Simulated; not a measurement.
# Magnetoresistance across the layers: Pt(100) / 2 Fe(100) / 1 Pt(100) / 2 Fe(100) / Pt(100), part 2 of 3

Wanted: ballistic GMR of Pt(100) / 2 Fe(100) / 1 Pt(100) / 2 Fe(100) / Pt(100) and its neighbours in thickness.

unnamed code; plane-wave DFT, PBE, PAW files, collinear spin; ballistic transport by layer matching (Landauer), zero bias; PAW set soft_1.

So far, lead conductance per cell (G₀): step 2 (parallel, 1-layer spacer) 2.05. Also absolute magnetization (μB): step 2 12.9.

In doubt: warnings of the run leave room for a lower electronic state (step 6), so energies may not be the lowest and differences between runs may mislead.

## Step 3: Antiparallel, 1-layer spacer, alignment antiparallel

The second film's moments are reversed.

input.yaml

```yaml
crystal:
  lattice:
    - [2.7731313745, 0.0, 0.0]
    - [0.0, 2.7731313745, 0.0]
    - [0.0, 0.0, 25.7345479708]
  atoms:
    - { symbol: Pt, position: [0.0, 0.0, 0.0380985903] }
    - { symbol: Pt, position: [0.5, 0.5, 0.1142957709] }
    - { symbol: Pt, position: [0.0, 0.0, 0.1904929516] }
    - { symbol: Pt, position: [0.5, 0.5, 0.2666901322] }
    - { symbol: Fe, position: [0.0, 0.0, 0.3345422467], spin: 3.0 }
    - { symbol: Fe, position: [0.5, 0.5, 0.3940492952], spin: 3.0 }
    - { symbol: Pt, position: [0.0, 0.0, 0.4619014097] }
    - { symbol: Fe, position: [0.5, 0.5, 0.5297535242], spin: -3.0 }
    - { symbol: Fe, position: [0.0, 0.0, 0.5892605727], spin: -3.0 }
    - { symbol: Pt, position: [0.5, 0.5, 0.6571126872] }
    - { symbol: Pt, position: [0.0, 0.0, 0.7333098678] }
    - { symbol: Pt, position: [0.5, 0.5, 0.8095070484] }
    - { symbol: Pt, position: [0.0, 0.0, 0.8857042291] }
    - { symbol: Pt, position: [0.5, 0.5, 0.9619014097] }
magnetization:
  spin_polarized: true
kpoints:
  mp_grid: { grid: [15, 15, 1] }
hamiltonian:
  xc: pbe
  pseudopotentials: { kind: paw, paw: { folder: soft_1 } }
scf:
  occupations: { method: fermi_dirac, width: 0.05 }
output:
  transmission:
    leads: [[0, 1]]
    kmesh: [22, 22]
    e_range: [-0.27, 0.27]
    de: 0.036
  write_potential: true
  write_density: true
  volumetric_format: npy
  elf: true
```

Launch:

```sh
$ dft run input.yaml --threads 8 --pin off --max-ram 15360MiB --backend cpu --events-out ev --progress --plain --runs-dir out
```

Numbers of over 12 decimals in the logs are rounded to 6 here.

Output:

```text
[...]
Crystal: 14 atoms, lattice volume = 197.905 Å³
Basis set: ecut = 420 eV, 3939 PW (Γ)
Bands: 154, of which v1, the nominal top of the filled ones, is band 122 counted from 1 (121 counted from 0)
Symmetry: 8 space group operations
[...]
k-points: 36 of 225
[...]
Starting moments: Σ|m| = 12 μB on 4 of 14 sites
Starting magnetic order: antiferromagnet; an inversion exchanges its spin sublattices: spin-degenerate at every k-point
[...]
SCF iter   1: F=—  HF=-143171.595446 eV  |F-HF|=—  |Δ(HF+E_count)|=         —  Δρ=6.68e-2 (↑6.68e-2 ↓6.68e-2)  dr2=5.06e2  dr2_m=1.47e0  M=0.000 μB ∫|m|=9.244 μB  β_m=0.30  ethr=3.10e-3  ⟨swp⟩=4.6  Hψ=33847  notcnv=0  defer=645
[...]
SCF iter  19: F=-143169.535020 eV  HF=-143169.535020 eV  |F-HF|=4.16e-8  |Δ(HF+E_count)|=   4.37e-9  Δρ=1.88e-6 (↑5.57e-7 ↓1.88e-6)  dr2=4.23e-8  dr2_m=9.12e-10  M=-0.000 μB ∫|m|=12.471 μB  ethr=3.21e-11  ⟨swp⟩=9.0  Hψ=36991  notcnv=0
SCF 1 converged in 19 iterations: F = -143169.535020 eV  dr2 = 4.23e-8
[...]
transmission: 675 of 6708 steps passed
transmission: 1345 of 6708 steps passed
[...]
transmission: 6708 of 6708 steps passed
SCF converged after 19 iterations
Magnetization: -0.0000 μB (122.0000 up, 122.0000 down)
Absolute magnetization: 12.4810 μB (∫|ρ↑−ρ↓|, with the PAW one-centre terms)
[...]
Per-site moments (μB) at R_I (Å): [(-0.010358, 1.143917), (0.014740, 1.143917), (0.063855, 1.143917), (0.305789, 1.083089), (2.795679, 1.026311), (2.783825, 1.026311), (7.200886953804862e-7, 1.083089), (-2.783845, 1.026311), (-2.795670, 1.026311), (-0.305790, 1.083089), (-0.063855, 1.143917), (-0.014740, 1.143917), (0.010358, 1.143917), (-3.3977573317132736e-8, 1.143917)]
Free energy (F): -143169.535020 eV
[...]
Internal energy: -143169.374956 eV  (E = F + TS)
E sigma→0 (E₀):  -143169.454988 eV
Entropy (-TS):   -0.160064 eV (-11.433 meV/atom)
Fermi energy:    22.187843 eV
[...]
--- Band table (eV; the first three rows and the last of 72) ---
  k-point 0 ↑: bands = [... 118 lower, 21.5028, 21.5118, 21.5621, 21.8134, 21.9731, 21.9731, 22.0275, 22.1552, ... 28 higher]
  k-point 1 ↑: bands = [... 118 lower, 21.3715, 21.6644, 21.6697, 21.6934, 21.8004, 21.9728, 21.9973, 22.1300, ... 28 higher]
  k-point 2 ↑: bands = [... 118 lower, 21.3540, 21.5328, 21.5398, 21.6096, 21.8807, 21.9749, 22.0980, 22.2354, ... 28 higher]
  k-point 35 ↓: bands = [... 118 lower, 22.6296, 22.6758, 22.9817, 23.1913, 23.3544, 23.7604, 23.8279, 23.8516, ... 28 higher]
--- Transmission ---
  basis      : 69 plane waves across, 43 finite elements along
  points     : 78, standing for a mesh of 22 x 22
[...]
filled         : 15.7 meV over the level at which it is neutral
    channels       : 1.969008e0 up, 1.969008e0 down
[...]
slowest decay  : 0.0266 /Å at (0.4545, 0.4091)
  junction   : crystal 0 to crystal 0, -0.70 to 23.08 Å
    transmission   : 4.125715e-1 up, 4.133176e-1 down
[...]
resistance     : 1.9830e-3 Ω µm² beyond half of each lead's own
```

Wall time 3.7 min (8 threads of Intel Xeon at 2.70GHz, shared host); peak memory 2.5 GiB.

This step gave:

- free energy: -143169.5350 eV
- energy at zero smearing: -143169.4550 eV
- absolute magnetization: 12.48 μB
- step of the lead's potential: 10.6 meV
- ballistic conductance of the lead: 2.07e15 S/m²
- estimated errors of the lead's conductance: 0, 7.5, 3.1 % (band edges, k-mesh, distance from neutral)
- lead conductance per cell: 2.054 G₀
- conductance of the junction: 4.05e14 S/m²
- junction conductance per cell: 0.4024 G₀
- estimated errors of the junction's conductance: 0, 1.4, 9.7, 10.8, 0.4 % (energy step, band edges, k-mesh, leads' steps, distance from neutral)
- area resistance that the stack adds (contact term taken off, spin by spin): 1.983 fΩ m²

Per spin. Transmission, zone mean against energy, zero at the Fermi level:

```
energy (eV)   T up  T down
     -0.270  0.490   0.490
     -0.234  0.493   0.494
     -0.198  0.492   0.492
     -0.162  0.469   0.469
     -0.126  0.434   0.436
     -0.090  0.411   0.412
     -0.054  0.396   0.405
     -0.018  0.419   0.412
      0.018  0.413   0.413
      0.054  0.390   0.391
      0.090  0.385   0.385
      0.126  0.342   0.342
      0.162  0.333   0.334
      0.198  0.340   0.339
      0.234  0.349   0.349
      0.270  0.347   0.347
```

Transmission over k1 and k2. At -0.0180 eV from the Fermi level (the log's summary may quote the solved energy on the other side of it), spin up.

Ten even steps from '_' (0.000) to '@' (0.990):
```
==::____::++++..______..______..++++::____::
____++####++________@@..@@________++####++__
____##====++**%%@@**--__--**@@%%**++====##__
__::##==++**##@@@@##--..--##@@@@##**++==##::
..++++++**##%%@@@@::--..--::@@@@%%##**++++++
**++__**##%%@@@@##**..::..**##@@@@%%##**__++
....__%%@@@@@@##==::::==::::==##@@@@@@%%__..
______@@@@@@##==..__++..++__..==##@@@@@@____
______**##::**::__....__....__::**::##**____
____@@------..::++..::--::..++::..------@@__
__....__....::==..__--::--__..==::....__....
____@@------..::++..::--::..++::..------@@__
______**##::**::__....__....__::**::##**____
______@@@@@@##==..__++..++__..==##@@@@@@____
....__%%@@@@@@##==::::==::::==##@@@@@@%%__..
**++__**##%%@@@@##**..::..**##@@@@%%##**__++
..++++++**##%%@@@@::--..--::@@@@%%##**++++++
__::##==++**##@@@@##--..--##@@@@##**++==##::
____##====++**%%@@**--__--**@@%%**++====##__
____++####++________@@..@@________++####++__
==::____::++++..______..______..++++::____::
::==______..**..______________..**..______==
```
Columns: k1 (b1) from -0.5 to 0.455; rows upwards: k2 (b2) from -0.5 to 0.455.

Transmission over k1 and k2. At -0.0180 eV from the Fermi level (the log's summary may quote the solved energy on the other side of it), spin down.

Ten even steps from '0' (0.000) to '9' (0.990):
```
5300255100010001552003
0042750000919000057240
0024456896303698654420
0274567997313799765472
1555678992212299876555
6506789976121679987605
1108999742242247999801
0009997410515014799900
0006726201101102627600
0093321251232152123390
0110112410323014211011
0093321251232152123390
0006726201101102627600
0009997410515014799900
1108999742242247999801
6506789976121679987605
1555678992212299876555
0274567997313799765472
0024456896303698654420
0042750000919000057240
5300255100010001552003
2500016100000001610005
```
Columns: k1 (b1) from -0.5 to 0.455; rows upwards: k2 (b2) from -0.5 to 0.455.

Spin density in the ca plane at fractional y = 0.000, with atoms of Pt and Fe within 0.2 Å of it.

Ten even steps from '0' (-4.7 e/Å³) to '9' (4.5 e/Å³), each cell a mean:
```
55555555555555555555556886555555555555554113
55555555555555555555555665555555555555554444
55555555555555555555555555555555555555555545
55555555555555555555555555555555555555555555
55555555555555555555555555555555555555555555
55555555555555555555555555555555555555555444
55555555555555555555555775555555555555554324
55555555555555555555556996555555555555543003
```
Columns run along c (16.0 Å, from fractional 0.00 to 0.62 of the cell), rows up along a (2.8 Å). Atoms in or near the plane, at fractional coordinates: Pt at (0.04, 0.00), Pt at (0.19, 0.00), Fe at (0.33, 0.00), Pt at (0.46, 0.00), Fe at (0.59, 0.00).

Electrostatic potential energy in the ca plane at fractional y = 0.000, with atoms of Pt and Fe within 0.2 Å of it. With pseudopotentials it is smooth inside the atoms' cores, unlike the true potential.

Ten even steps from '0' (-48 eV) to '9' (25 eV), each cell a mean:
```
62002799999610028999983113899972002699984213
85225899999842269999996446999985225899996446
98778999999987789999999889999998778999999889
99999999999999999999999999999999999999999999
99889999999998899999999999999999889999999999
96446999999864479999997667999997446999998667
73003799999620148999984224899973003799985224
61001699999500027999973113799961001699973112
```
Columns run along c (16.0 Å, from fractional 0.00 to 0.62 of the cell; values clipped at the 3rd and 97th percentile), rows up along a (2.8 Å). Atoms in or near the plane, at fractional coordinates: Pt at (0.04, 0.00), Pt at (0.19, 0.00), Fe at (0.33, 0.00), Pt at (0.46, 0.00), Fe at (0.59, 0.00).

ELF in the ca plane at fractional y = 0.000, with atoms of Pt and Fe within 0.2 Å of it. It is the smooth field of the valence electrons, not physical close to the nuclei.

Values, 5 rows by 16 columns, each cell a mean:
```
0.47 0.51 0.21 0.20 0.49 0.50 0.21 0.18 0.50 0.27 0.29 0.49 0.50 0.29 0.26 0.52
0.29 0.31 0.24 0.24 0.30 0.31 0.25 0.27 0.18 0.31 0.30 0.32 0.33 0.29 0.31 0.18
0.25 0.26 0.26 0.26 0.26 0.26 0.27 0.30 0.22 0.40 0.27 0.30 0.30 0.27 0.40 0.22
0.35 0.39 0.23 0.23 0.36 0.37 0.23 0.24 0.24 0.27 0.30 0.38 0.38 0.30 0.27 0.24
0.51 0.55 0.21 0.19 0.53 0.53 0.21 0.16 0.64 0.30 0.28 0.52 0.53 0.28 0.28 0.65
```
Columns run along c (16.0 Å, from fractional 0.00 to 0.62 of the cell), rows up along a (2.8 Å). Atoms in or near the plane, at fractional coordinates: Pt at (0.04, 0.00), Pt at (0.19, 0.00), Fe at (0.33, 0.00), Pt at (0.46, 0.00), Fe at (0.59, 0.00).

The conductance of the junction is 4.1e14 S/m², 29 % under the 5.7e14 S/m² of the last finished run.

## Step 4: Magnetoresistance, 1-layer spacer

This step: plane-wave DFT, PBE, PAW files, collinear spin; ballistic transport by layer matching (Landauer), zero bias; (parallel - antiparallel) / antiparallel conductance; PAW set soft_1.

Numbers from this step:

- parallel: 5.71e14
- antiparallel: 4.05e14
- magnetoresistance: 40.84 %

Parallel films pass 0.571 and antiparallel ones 0.405×10¹⁵ S/m², a magnetoresistance of 41 %: one spin passes both films easily only when they are parallel.

## Step 5: Coupling energy, 1-layer spacer

This step: plane-wave DFT, PBE, PAW files, collinear spin; ballistic transport by layer matching (Landauer), zero bias; (E parallel - E antiparallel) / 2A, printed in mJ/m^2; PAW set soft_1.

This step gave:

```yaml
e_parallel_less_e_antiparallel: 0.05565 eV
coupling_of_the_two_films: 57.97 mJ/m²
```

The antiparallel state lies lower, by 56 meV per cell.

## Step 6: Parallel, 2-layer spacer, spacer layers 2

The spacer grows to 2 layers, parallel moments first.

This step: plane-wave DFT, PBE, PAW files, collinear spin; ballistic transport by layer matching (Landauer), zero bias; PAW set soft_1.

System of this step: Pt(100) / 2 Fe(100) / 2 Pt(100) / 2 Fe(100) / Pt(100). The cell holds 14 atoms: 10 Pt and 4 Fe. Its edges and angles: a = 2.773 Å, b = 2.773 Å, c = 25.735 Å, α = 90.0°, β = 90.0°, γ = 90.0°. It derives from Pt and Fe. Regions: lead, 8 atoms (8 Pt); films, 6 atoms (4 Fe and 2 Pt). The structure is stacked along c, and the current runs across the ab planes.

Changes to input.yaml since step 3:

```diff
@@ -13,5 +13,5 @@
     - { symbol: Pt, position: [0.0, 0.0, 0.4619014097] }
-    - { symbol: Fe, position: [0.5, 0.5, 0.5297535242], spin: -3.0 }
-    - { symbol: Fe, position: [0.0, 0.0, 0.5892605727], spin: -3.0 }
-    - { symbol: Pt, position: [0.5, 0.5, 0.6571126872] }
+    - { symbol: Pt, position: [0.5, 0.5, 0.5380985903] }
+    - { symbol: Fe, position: [0.0, 0.0, 0.6059507048], spin: 3.0 }
+    - { symbol: Fe, position: [0.5, 0.5, 0.6654577533], spin: 3.0 }
     - { symbol: Pt, position: [0.0, 0.0, 0.7333098678] }
@@ -38,2 +38 @@
   volumetric_format: npy
-  elf: true
```

Output:

```text
[...]
Crystal: 14 atoms, lattice volume = 197.905 Å³
Basis set: ecut = 420 eV, 3939 PW (Γ)
Bands: 154, of which v1, the nominal top of the filled ones, is band 122 counted from 1 (121 counted from 0)
Symmetry: 16 space group operations
[...]
k-points: 36 of 225
[...]
Starting moments: Σ|m| = 12 μB on 4 of 14 sites
[...]
points     : 78, standing for a mesh of 22 x 22
[...]
filled         : 16.7 meV over the level at which it is neutral
    channels       : 1.969008e0 up, 1.969008e0 down
[...]
slowest decay  : 0.0262 /Å at (0.4545, 0.4091)
  junction   : crystal 0 to crystal 0, 0.70 to 24.47 Å
    transmission   : 6.327347e-1 up, 3.836727e-1 down
[...]
resistance     : 1.4203e-3 Ω µm² beyond half of each lead's own
[key lines of the parts left out:]
SCF converged after 19 iterations
Magnetization: 12.7991 μB (128.3995 up, 115.6005 down)
Free energy (F): -143169.661719 eV
Fermi energy:    22.176555 eV
```

Elapsed: 3.2 min, on 8 threads; peak memory 2.4 GiB.

This step gave:

```yaml
free_energy: -143169.6617 eV
energy_at_zero_smearing: -143169.5844 eV
fermi_energy: 22.18 eV
magnetization: 12.80 μB
absolute_magnetization: 13.30 μB
step_of_the_lead_s_potential: 21.1 meV
ballistic_conductance_of_the_lead: 2.06e15 S/m²
estimated_errors_of_the_lead_s_conductance: 0, 7.5, 3.3 % (band edges, k-mesh, distance from neutral)
lead_conductance_per_cell: 2.049 G₀
conductance_of_the_junction: 5.14e14 S/m²
junction_conductance_per_cell: 0.5101 G₀
estimated_errors_of_the_junction_s_conductance: 0.5, 0.2, 7.7, 16.3, 0.5 % (energy step, band edges, k-mesh, leads' steps, distance from neutral)
area_resistance_that_the_stack_adds_contact_term_taken_off_spin_by_spin: 1.420 fΩ m²
```

Per spin. Transmission, zone mean against energy, zero at the Fermi level:

```
energy (eV)   T up  T down
     -0.270  0.883   0.293
     -0.234  0.786   0.332
     -0.198  0.755   0.320
     -0.162  0.713   0.312
     -0.126  0.686   0.308
     -0.090  0.689   0.348
     -0.054  0.639   0.395
     -0.018  0.625   0.414
      0.018  0.633   0.384
      0.054  0.626   0.339
      0.090  0.628   0.341
      0.126  0.623   0.380
      0.162  0.621   0.382
      0.198  0.630   0.377
      0.234  0.650   0.396
      0.270  0.657   0.377
```

The conductance of the junction is 5.1e14 S/m², 27 % over the 4.1e14 S/m² of the last finished run.

## Step 7: Antiparallel, 2-layer spacer, spacer layers 2, alignment antiparallel

The second film's moments are reversed.

Changes to input.yaml since step 6:

```diff
@@ -14,4 +14,4 @@
     - { symbol: Pt, position: [0.5, 0.5, 0.5380985903] }
-    - { symbol: Fe, position: [0.0, 0.0, 0.6059507048], spin: 3.0 }
-    - { symbol: Fe, position: [0.5, 0.5, 0.6654577533], spin: 3.0 }
+    - { symbol: Fe, position: [0.0, 0.0, 0.6059507048], spin: -3.0 }
+    - { symbol: Fe, position: [0.5, 0.5, 0.6654577533], spin: -3.0 }
     - { symbol: Pt, position: [0.0, 0.0, 0.7333098678] }
```

Output:

```text
[...]
Crystal: 14 atoms, lattice volume = 197.905 Å³
Basis set: ecut = 420 eV, 3939 PW (Γ)
Bands: 154, of which v1, the nominal top of the filled ones, is band 122 counted from 1 (121 counted from 0)
Symmetry: 8 space group operations
[...]
k-points: 36 of 225
[...]
Starting moments: Σ|m| = 12 μB on 4 of 14 sites
[...]
points     : 78, standing for a mesh of 22 x 22
[...]
filled         : 16.2 meV over the level at which it is neutral
    channels       : 1.969008e0 up, 1.969008e0 down
[...]
slowest decay  : 0.0263 /Å at (0.4545, 0.4091)
  junction   : crystal 0 to crystal 0, 0.70 to 24.47 Å
    transmission   : 3.608227e-1 up, 3.612115e-1 down
[...]
resistance     : 2.1742e-3 Ω µm² beyond half of each lead's own
[key lines of the parts left out:]
SCF converged after 21 iterations
Magnetization: -0.0000 μB (122.0000 up, 122.0000 down)
Free energy (F): -143169.684094 eV
Fermi energy:    22.181222 eV
```

It took 3.5 min on 8 threads; peak memory 2.5 GiB.

Numbers from this step:

| Item | Value |
| --- | --- |
| free energy | -143169.6841 eV |
| energy at zero smearing | -143169.6088 eV |
| absolute magnetization | 12.95 μB |
| step of the lead's potential | 19.5 meV |
| ballistic conductance of the lead | 2.07e15 S/m² |
| estimated errors of the lead's conductance | 0, 7.5, 3.2 % (band edges, k-mesh, distance from neutral) |
| lead conductance per cell | 2.052 G₀ |
| conductance of the junction | 3.76e14 S/m² |
| junction conductance per cell | 0.3734 G₀ |
| estimated errors of the junction's conductance | 0.7, 0.4, 9.4, 16, 1 % (energy step, band edges, k-mesh, leads' steps, distance from neutral) |
| area resistance that the stack adds (contact term taken off, spin by spin) | 2.174 fΩ m² |

Per spin. The transmission, zone mean by energy, zero at the Fermi level:

```
energy (eV)   T up  T down
     -0.270  0.443   0.443
     -0.234  0.440   0.440
     -0.198  0.456   0.456
     -0.162  0.440   0.440
     -0.126  0.392   0.394
     -0.090  0.379   0.380
     -0.054  0.393   0.397
     -0.018  0.387   0.388
      0.018  0.361   0.361
      0.054  0.369   0.370
      0.090  0.362   0.362
      0.126  0.354   0.354
      0.162  0.333   0.332
      0.198  0.327   0.327
      0.234  0.358   0.358
      0.270  0.362   0.362
```

The conductance of the junction is 3.8e14 S/m², 27 % under the 5.1e14 S/m² of the last finished run.

## Step 8: Magnetoresistance, 2-layer spacer

This step: plane-wave DFT, PBE, PAW files, collinear spin; ballistic transport by layer matching (Landauer), zero bias; (parallel - antiparallel) / antiparallel conductance; PAW set soft_1.

This step gave:

- parallel: 5.14e14
- antiparallel: 3.76e14
- magnetoresistance: 36.61 %

Parallel films pass 0.514 and antiparallel ones 0.376×10¹⁵ S/m², a magnetoresistance of 37 %: one spin passes both films easily only when they are parallel.

## Step 9: Coupling energy, 2-layer spacer

This step: plane-wave DFT, PBE, PAW files, collinear spin; ballistic transport by layer matching (Landauer), zero bias; (E parallel - E antiparallel) / 2A, printed in mJ/m^2; PAW set soft_1.

This step gave:

| Item | Value |
| --- | --- |
| E parallel less E antiparallel | 0.02447 eV |
| coupling of the two films | 25.49 mJ/m² |

The antiparallel state lies lower, by 24 meV per cell.

(Continued in part 3 of 3.)

[Logs are printed without paths, hosts, clocks, repeated set-up lines and the standing remarks that a program may print on its own settings, such as how far it seeks lower states.]

[Hosts, paths, dates, database ids (printed as entryN), source tags and the programs' standing remarks are cut or masked in the printed files.]
